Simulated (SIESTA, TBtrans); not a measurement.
# 1 layer of Ti in Al(111), on the host's in-plane sites (partly relaxed at zero bias, lead layers held): electron transport, first of a series, part 2 of 4

How does the conductance change along a series of junctions, the first being 1 layer of Ti in Al(111), on the host's in-plane sites (partly relaxed at zero bias, lead layers held)? The current runs along the third cell vector; the first and last atoms are layers of the leads.

SIESTA 5.4.2 and TBtrans 5.4.2; PBE, numerical atomic orbitals (DZP), PseudoDojo norm-conserving files converted to PSML; Green functions with half-infinite leads (the session's first sound run).

So far. Step 2 (Relaxing the channel): The path lists 5 of the run's 6 geometries; the energy of the last one is missing from the table. From the first geometry to the last the energy changes by -0.0416 eV. Step 3 (Bulk run of the lead): SIESTA lists orbital radii in bohr. The longest on the lead's atoms, 7.97 bohr, is 4.22 Å, so two such orbitals overlap up to 8.43 Å; the nearest atoms of layers two apart are 9.47 Å apart.

### 4. The junction at zero bias, case layers 1

This step: PBE, numerical atomic orbitals (DZP), PseudoDojo norm-conserving files converted to PSML; periodic run of the junction (SIESTA 5.4.2).

System of this step: 1 layer of Ti in Al(111), on the host's in-plane sites as built, then relaxed. The cell holds 15 atoms: 14 Al and 1 Ti. Its edges and angles: a = 2.857 Å, b = 2.857 Å, c = 35.111 Å, α = 90.0°, β = 90.0°, γ = 60.0°. Regions: left electrode layer, 3 atoms (3 Al); scattering region, 9 atoms (8 Al and 1 Ti); right electrode layer, 3 atoms (3 Al). The structure's axis is c.

The junction runs as a periodic cell, and its Hamiltonian is saved for the transmission.

The input, DEV.fdf:

```
SystemLabel DEV
NumberOfAtoms 15
NumberOfSpecies 2
%block ChemicalSpeciesLabel
  1 13 Al
  2 22 Ti
%endblock ChemicalSpeciesLabel
LatticeConstant 1.0 Ang
%block LatticeVectors
  2.856711 0.000000 0.000000
  1.428356 2.473985 0.000000
  0.000000 0.000000 35.110783
%endblock LatticeVectors
AtomicCoordinatesFormat Ang
%block AtomicCoordinatesAndAtomicSpecies
  0.000000 0.000000 1.166248 1
  1.428356 0.824662 3.498743 1
  2.856711 1.649323 5.831238 1
  -0.000000 -0.000000 8.200255 1
  1.428357 0.824662 10.542386 1
  2.856717 1.649326 12.906207 1
  0.000000 -0.000000 15.222860 2
  1.428350 0.824659 17.539526 1
  2.856710 1.649323 19.905195 1
  0.000000 0.000000 22.249474 1
  1.428356 0.824662 24.615839 1
  2.856711 1.649323 26.952371 1
  0.000000 0.000000 29.279545 1
  1.428356 0.824662 31.612040 1
  2.856711 1.649323 33.944535 1
%endblock AtomicCoordinatesAndAtomicSpecies
XC.Functional GGA
XC.Authors PBE
PAO.BasisSize DZP
PAO.EnergyShift 0.01 Ry
PAO.SplitNorm 0.15
Mesh.Cutoff 300 Ry
ElectronicTemperature 300 K
Spin non-polarized
MaxSCFIterations 200
SCF.MustConverge true
SCF.DM.Tolerance 0.0001
SCF.H.Tolerance 0.001 eV
SCF.Mixer.Method Pulay
SCF.Mixer.Weight 0.05
SCF.Mixer.History 10
WriteMullikenPop 1
%block kgrid.MonkhorstPack
  10 0 0 0.0
  0 10 0 0.0
  0 0 2 0.0
%endblock kgrid.MonkhorstPack
%block TS.Elecs
  Left
  Right
%endblock TS.Elecs
%block TS.Elec.Left
  HS ELEC.TSHS
  DM-init bulk
  chemical-potential Left
  semi-inf-direction -A3
  electrode-position 1
  bulk true
  Eta 0.0001 eV
  Out-of-core true
  tbt.Out-of-core false
%endblock TS.Elec.Left
%block TS.Elec.Right
  HS ELEC.TSHS
  DM-init bulk
  chemical-potential Right
  semi-inf-direction +A3
  electrode-position end -1
  bulk true
  Eta 0.0001 eV
  Out-of-core true
  tbt.Out-of-core false
%endblock TS.Elec.Right
%block TS.ChemPots
  Left
  Right
%endblock TS.ChemPots
%block TS.ChemPot.Left
  mu V/2
  contour.eq
    begin
      C-Left
      T-Left
    end
%endblock TS.ChemPot.Left
%block TS.Contour.C-Left
  part circle
  from -80.0 eV + V/2 to -10 kT + V/2
  points 40
  method g-legendre
%endblock TS.Contour.C-Left
%block TS.Contour.T-Left
  part tail
  from prev to inf
  points 10
  method g-fermi
%endblock TS.Contour.T-Left
%block TS.ChemPot.Right
  mu -V/2
  contour.eq
    begin
      C-Right
      T-Right
    end
%endblock TS.ChemPot.Right
%block TS.Contour.C-Right
  part circle
  from -80.0 eV - V/2 to -10 kT - V/2
  points 40
  method g-legendre
%endblock TS.Contour.C-Right
%block TS.Contour.T-Right
  part tail
  from prev to inf
  points 10
  method g-fermi
%endblock TS.Contour.T-Right
TS.Elecs.Neglect.Principal true
TS.Contours.Eq.Pole 2.5 eV
%block TS.Contours.nEq
  neq
%endblock TS.Contours.nEq
%block TS.Contour.nEq.neq
  part line
  from -|V|/2 - 5 kT to |V|/2 + 5 kT
  delta 0.02 eV
  method mid-rule
%endblock TS.Contour.nEq.neq
Diag.ParallelOverK true
SaveElectrostaticPotential true
DM.UseSaveDM true
SolutionMethod diagon
TS.HS.Save true
```

Launch:

```
$ OMP_NUM_THREADS=1 mpirun -n 4 siesta DEV.fdf > s0.scf0.out
```

Output:

```text
[set-up: chosen lines alone; mixer, timer, moment and ruler lines and repeats of a warning are left out throughout]
                           *  WELCOME TO SIESTA  *
reinit: Reading from file DEV.fdf
reinit: System Label: DEV
Semicore shell(s) with  8 electrons included in the valence for Ti
# WARNING: This information might be incomplete!
siesta: System type = bulk
initatomlists: Number of atoms, orbitals, and projectors:     15   201   270
redata: Spin configuration                          = none
redata: Mesh Cutoff                                 =   300.0000 Ry
redata: Max. number of SCF Iter                     =      200
Total number of electrons:    54.000000
siesta: k-grid: Number of k-points = 116
Attempting to read DM from file... Failed...
InitMesh: MESH = 30 x 30 x 384 = 345600
InitMesh: Mesh cutoff (required, used) =   300.000   330.585 Ry
[...]
iscf     Eharris(eV)        E_KS(eV)     FreeEng(eV)     dDmax    Ef(eV) dHmax(eV)
   scf:    1    -2431.423909    -2490.225746    -2490.242885  1.759023 -4.592015 25.383133
   scf:    2    -1381.185453    -2150.200870    -2150.220003  0.412890 -4.545615207.035391
   scf:    3    -2493.647758    -2495.364463    -2495.382037  0.330917 -4.585188  5.635126
   scf:    4    -2495.078793    -2495.495956    -2495.512095  0.034617 -4.602941  6.907638
   scf:    5    -2496.376198    -2496.220648    -2496.238756  0.059342 -4.631266  3.435865
   scf:    6    -2496.301553    -2496.283904    -2496.302236  0.008726 -4.635349  3.730759
   scf:    7    -2496.189142    -2496.404888    -2496.422468  0.054758 -4.659953  4.319766
   scf:    8    -2496.573586    -2496.582193    -2496.600636  0.025527 -4.666345  1.294730
   scf:    9    -2496.426975    -2496.533258    -2496.552133  0.020863 -4.673972  3.429164
   scf:   10    -2496.612438    -2496.624518    -2496.642999  0.012592 -4.680620  0.463156
   scf:   11    -2496.045448    -2496.426813    -2496.444816  0.007994 -4.679459  4.332769
   scf:   12    -2496.528095    -2496.619623    -2496.638306  0.009027 -4.681800  1.391016
   scf:   13    -2496.630027    -2496.631991    -2496.650560  0.003865 -4.686243  0.127820
   scf:   14    -2496.632271    -2496.632255    -2496.650848  0.000929 -4.686501  0.074984
   scf:   15    -2496.632939    -2496.632676    -2496.651270  0.002359 -4.688980  0.081797
   scf:   16    -2496.632853    -2496.632801    -2496.651406  0.000799 -4.689504  0.035388
   scf:   17    -2496.632994    -2496.632905    -2496.651505  0.000983 -4.690318  0.011801
   scf:   18    -2496.632949    -2496.632927    -2496.651525  0.000260 -4.690547  0.010997
   scf:   19    -2496.632987    -2496.632958    -2496.651552  0.000422 -4.690918  0.010922
   scf:   20    -2496.633029    -2496.632995    -2496.651584  0.000729 -4.691611  0.007026
   scf:   21    -2496.633014    -2496.633005    -2496.651591  0.000267 -4.691836  0.004276
   scf:   22    -2496.633023    -2496.633014    -2496.651600  0.000375 -4.692271  0.004472
   scf:   23    -2496.633015    -2496.633015    -2496.651601  0.000144 -4.692382  0.005215
   scf:   24    -2496.633018    -2496.633017    -2496.651604  0.000318 -4.692739  0.002105
   scf:   25    -2496.633016    -2496.633017    -2496.651604  0.000029 -4.692768  0.001014
   scf:   26    -2496.633016    -2496.633016    -2496.651604  0.000033 -4.692798  0.002027
   scf:   27    -2496.633014    -2496.633015    -2496.651604  0.000052 -4.692823  0.000698
SCF Convergence by DM+H criterion
max |DM_out - DM_in|         :     0.0000517005
max |H_out - H_in|      (eV) :     0.0006984045
SCF cycle converged after 27 iterations
[...]
siesta: E_KS(eV) =            -2496.6330
[...]
Max    0.123497    constrained
[...]
siesta: Final energy (eV):
siesta:  Band Struct. =    -759.740424
siesta:       Kinetic =     964.466389
siesta:       Hartree =    3101.067075
siesta:         Edftu =       0.000000
siesta:       Eso     =       0.000000
siesta:    Ext. field =       0.000000
siesta:         Exch. =    -572.937266
siesta:         Corr. =     -77.097098
siesta:     Bulk bias =       0.000000
siesta:   Exch.-corr. =    -650.034363
siesta:  Ion-electron =   -7247.976512
siesta:       Ion-ion =    1335.844396
siesta:       Ekinion =       0.000000
siesta: D3 dispersion =       0.000000
siesta:         Total =   -2496.633015
siesta:         Fermi =      -4.692823
siesta: Atomic forces (eV/Ang):
siesta:      1    0.000000   -0.000000    0.001740
siesta:      2   -0.000001   -0.000001   -0.007580
siesta:      3    0.000001    0.000001    0.035584
siesta:      4    0.000001    0.000000    0.009303
siesta:      5    0.000002    0.000002    0.077721
siesta:      6   -0.000000   -0.000000    0.123497
siesta:      7    0.000000    0.000000    0.000418
siesta:      8    0.000000    0.000000   -0.118109
siesta:      9   -0.000002   -0.000002   -0.077474
siesta:     10   -0.000001   -0.000000   -0.021441
siesta:     11   -0.000001   -0.000001   -0.017562
siesta:     12    0.000001    0.000001   -0.017028
siesta:     13   -0.000000    0.000000    0.012364
siesta:     14    0.000000   -0.000000    0.012058
siesta:     15   -0.000000    0.000000   -0.013089
siesta: ----------------------------------------
siesta:    Tot    0.000000   -0.000000    0.000404
[...]
WARNING: BASIS_ENTHALPY and BASIS_HARRIS_ENTHALPY files are deprecated. They will be removed in future releases.
[...]
Mulliken Atomic Populations:
Atom #   charge [q] valence [e]  Species
     1     0.000709    2.999291  Al
     2     0.004696    2.995304  Al
     3    -0.003149    3.003149  Al
     4     0.003136    2.996864  Al
     5    -0.008126    3.008126  Al
     6    -0.132325    3.132325  Al
     7     0.270290   11.729710  Ti
     8    -0.132253    3.132253  Al
     9    -0.008762    3.008762  Al
    10     0.003628    2.996372  Al
    11    -0.003607    3.003607  Al
    12     0.004653    2.995347  Al
    13     0.001728    2.998272  Al
    14    -0.000477    3.000477  Al
    15    -0.000141    3.000141  Al
--------------------
 Total     0.000000
[...]
Job completed
Job completed
```

Wall time 98 s (4 MPI ranks of Arm Neoverse V2, shared host); peak memory 1.2 GiB.

This step gave:

| Property | Result |
| --- | --- |
| free energy | -2496.6516 eV |
| Fermi energy | -4.693 eV |
| orbitals | 201 |
| lead step | 0.01687 eV |

This run is periodic; the leads' self-energies come in only at the next step. Counted from each run's Fermi level, the end layer's on-site energies lie 0.017 eV from those of the bulk electrode, a small step on average.

### 5. Transmission at zero bias, 15 atoms, case layers 1

This step: PBE, numerical atomic orbitals (DZP), PseudoDojo norm-conserving files converted to PSML; Hamiltonian of the periodic cell between leads' self-energies (TBtrans 5.4.2).

T(E) comes from the Green function of the saved Hamiltonian with both leads attached, energy by energy.

The input, TBT.fdf:

```
TS.Voltage 0 eV
TBT.HS DEV.TSHS
%block TBT.k
  18 0 0 0.0
  0 18 0 0.0
  0 0 1 0.0
%endblock TBT.k
%block TBT.Contour.line
  from -1.02 eV to 1.02 eV
  delta 0.04 eV
  method mid-rule
%endblock TBT.Contour.line
TBT.T.Bulk true
TBT.DOS.Gf true
TBT.T.Eig 0
TBT.Elecs.Eta 0.0001 eV
%include DEV.fdf
```

Launch:

```
$ OMP_NUM_THREADS=1 mpirun -n 4 tbtrans TBT.fdf > s0.tbt0.out
```

Output:

```text
[set-up: chosen lines alone; mixer, timer, moment and ruler lines and repeats of a warning are left out throughout]
                           *  WELCOME TO TBtrans  *
reinit: Reading from file TBT.fdf
reinit: System Label: DEV
tbt: Number of transport k-points = 164
tbt: Electronic temperature (reference)             =  300.0000 K
tbt: No applied bias
tbt:           >> Electrodes <<
tbt: >> Left
tbt:   Chemical shift                               =    0.000000 eV
tbt:   Electronic temperature                       =  300.000000 K
tbt:   Electrode self-energy imaginary Eta          =  0.1000E-03 eV
tbt: >> Right
tbt:   Chemical shift                               =    0.000000 eV
tbt:   Electronic temperature                       =  300.000000 K
tbt:   Electrode self-energy imaginary Eta          =  0.1000E-03 eV
ts:              >> TBtrans contour <<
 Left principal cell is extending out with 384 elements:
    Atom 3 connects with atom 1
    Orbital 37 connects with orbital 11
    Hamiltonian value: |H(37,6368)|@R=2 =  0.108E-06 eV
    Overlap          :  S(37,6368)|@R=2 =   0.00
 Right principal cell is extending out with 384 elements:
    Atom 1 connects with atom 3
    Orbital 11 connects with orbital 37
    Hamiltonian value: |H(11,9826)|@R=-2 =  0.108E-06 eV
    Overlap          :  S(11,9826)|@R=-2 =   0.00
Region (9): [A]-device
  [ 4 -- 12 ]
  [ 1 -- 3 ]
  [ 4 -- 7 ]
  [ 13 -- 15 ]
  [ 9 -- 12 ]
Region (3): [TRI] device region
tbt: [memory] sum of electrode and sparse: 10.645 MB
tbt: Estimated file size of DEV.TBT.nc: 6.519 MB
[...]
Currents (ensure entire Fermi function window):
Left -> Right, V [V] / I [A]:  0.00000     V /  0.00000     A
Left -> Right, V [V] / P [W]:  0.00000     V /  0.00000     W
```

The job ended after 24 s (4 MPI ranks; peak memory 0.2 GiB).

Numbers from this step:

```yaml
transmission_at_the_fermi_level: 0.4186
open_channels_of_the_lead: 1.299
conductance: 0.4268 G₀
conductance_per_area: 4.68e14 S/m²
```

One spin. The transmission by energy, zero at the Fermi level:

```
energy (eV)  transmission
     -1.000         0.717
     -0.920         0.666
     -0.880         0.643
     -0.800         0.591
     -0.720         0.590
     -0.640         0.580
     -0.600         0.541
     -0.520         0.533
     -0.440         0.479
     -0.360         0.473
     -0.320         0.474
     -0.240         0.440
     -0.160         0.441
     -0.120         0.454
     -0.040         0.435
      0.000         0.419
      0.040         0.418
      0.120         0.454
      0.160         0.463
      0.240         0.436
      0.320         0.457
      0.360         0.469
      0.400         0.488
      0.440         0.461
      0.520         0.464
      0.600         0.472
      0.640         0.476
      0.680         0.533
      0.720         0.494
      0.800         0.513
      0.880         0.566
      0.920         0.577
      1.000         0.595
```

At the mean Fermi level; k in fractions of b1, b2. Transmission by k, the first 40 of 164 rows:

```
      k1         k2    weight         t
 -0.4444   6.92e-18  0.006173    0.2498
 -0.3889  -4.27e-18  0.006173    0.4395
 -0.3333   5.19e-18  0.006173    0.1808
 -0.2778  -6.00e-18  0.006173    0.5807
 -0.2222   3.46e-18  0.006173    0.3029
 -0.1667   2.59e-18  0.006173   0.07361
 -0.1111   1.73e-18  0.006173   0.01449
-0.05556   8.65e-19  0.006173   0.00599
       0          0  0.003086  0.003579
     0.5  -1.21e-17  0.003086    0.7195
 -0.4444    0.05556  0.006173    0.7122
 -0.3889    0.05556  0.006173    0.4202
 -0.3333    0.05556  0.006173    0.3223
 -0.2778    0.05556  0.006173    0.7241
 -0.2222    0.05556  0.006173    0.5138
 -0.1667    0.05556  0.006173    0.2101
 -0.1111    0.05556  0.006173   0.05817
-0.05556    0.05556  0.006173   0.01224
       0    0.05556  0.006173   0.00599
 0.05556    0.05556  0.006173   0.00599
  0.1111    0.05556  0.006173   0.01224
  0.1667    0.05556  0.006173   0.05787
  0.2222    0.05556  0.006173    0.2101
  0.2778    0.05556  0.006173    0.5139
  0.3333    0.05556  0.006173     0.724
  0.3889    0.05556  0.006173    0.3223
  0.4444    0.05556  0.006173    0.4202
     0.5    0.05556  0.006173    0.7122
 -0.4444     0.1111  0.006173    0.5721
 -0.3889     0.1111  0.006173    0.5559
 -0.3333     0.1111  0.006173     0.301
 -0.2778     0.1111  0.006173    0.2233
 -0.2222     0.1111  0.006173      0.94
 -0.1667     0.1111  0.006173    0.6381
 -0.1111     0.1111  0.006173    0.1578
-0.05556     0.1111  0.006173   0.05786
       0     0.1111  0.006173   0.01447
 0.05556     0.1111  0.006173   0.01224
  0.1111     0.1111  0.006173   0.01449
  0.1667     0.1111  0.006173   0.05818
```

Mulliken DOS an atom, one spin over height of the atomic layer and energy from the Fermi level.

Ten even steps from '_' (0.0 states/eV) to '@' (14.5 states/eV), each cell a mean:
```
..________________
::________________
::________________
--________________
--________________
==________________
++________________
**________________
**________________
**________________
**________________
**________________
**________________
**________________
**________________
**________________
##________________
##________________
%%________________
@@________________
@@________________
@@________________
```
Columns: height of the atomic layer (Å) from 8.20 to 27.0; rows upwards: energy from the Fermi level (eV) from -1 to 1.

One spin. Table of open channels of the lead by energy, zero at the Fermi level:

```
energy (eV)  open channels of the lead
     -1.000                       1.24
     -0.920                       1.21
     -0.800                       1.24
     -0.720                       1.28
     -0.600                       1.24
     -0.520                       1.24
     -0.440                       1.28
     -0.320                       1.28
     -0.240                       1.28
     -0.160                       1.34
     -0.040                       1.37
      0.000                       1.30
      0.040                       1.30
      0.160                       1.41
      0.240                       1.43
      0.320                       1.43
      0.440                       1.48
      0.520                       1.48
      0.600                       1.48
      0.720                       1.45
      0.800                       1.48
      0.920                       1.60
      1.000                       1.54
```

One spin; device region. The density of states, device by energy, zero at the Fermi level; read off at these points:

energy (eV), density of states, device (states/eV) and a bar from the least value:
```
   -1.000       14.9 ##########################
   -0.920       16.7 ##############################
   -0.880       16.6 ##############################
   -0.800       15.1 ##########################
   -0.720       14.1 ########################
   -0.640       13.3 ######################
   -0.600       12.8 #####################
   -0.520       12.8 #####################
   -0.440       11.6 ##################
   -0.360       11.4 #################
   -0.320       11.3 #################
   -0.240       11.3 #################
   -0.160       11.5 ##################
   -0.120       11.7 ##################
   -0.040       11.3 #################
    0.000       11.2 #################
    0.040       11.2 #################
    0.120       11.8 ##################
    0.160       11.7 ##################
    0.240       11.0 ################
    0.320       10.4 ###############
    0.360       10.1 ##############
    0.440        9.7 #############
    0.520        7.8 #########
    0.600        7.9 #########
    0.640        5.7 ####
    0.720        8.2 ##########
    0.800        5.5 ###
    0.880        6.1 #####
    0.920        4.8 ##
    1.000        4.2
```

The conductance is 0.427 G0. The layers next to the electrodes carry up to 177 times the density of states of their neighbours, as a mean over the energy window, which a clean join to the bulk electrodes would not give, so these densities of states aren't the junction's own. In two junctions of this kind that were run again with their own Hamiltonian in the electrode layers, the excess vanished and the conductance moved by 4 and 5 % (one of them with a smaller broadening too); single k-points can move more. By hand: With G0 = 2e²/h = 77.48 µS, G = 0.427 × 77.48 µS = 33.1 µS, a resistance of 30.2 kΩ a cell. Per area that is a resistance of 0.00214 Ω µm², or 1.45 fΩ m² once the contact resistance of the lead's 1.330 channels (thermal mean) is taken off.

(Part 2 of 4 ends here.)

[Logs are printed without paths, hosts, clocks, repeated set-up lines and the standing remarks that a program may print on its own settings, such as how far it seeks lower states.]

[Hosts, paths, dates, database ids (printed as entryN), source tags and the programs' standing remarks are cut or masked in the printed files.]

[The hand estimate by Mott's formula is printed only where it lies within 25 % of the full integral.]
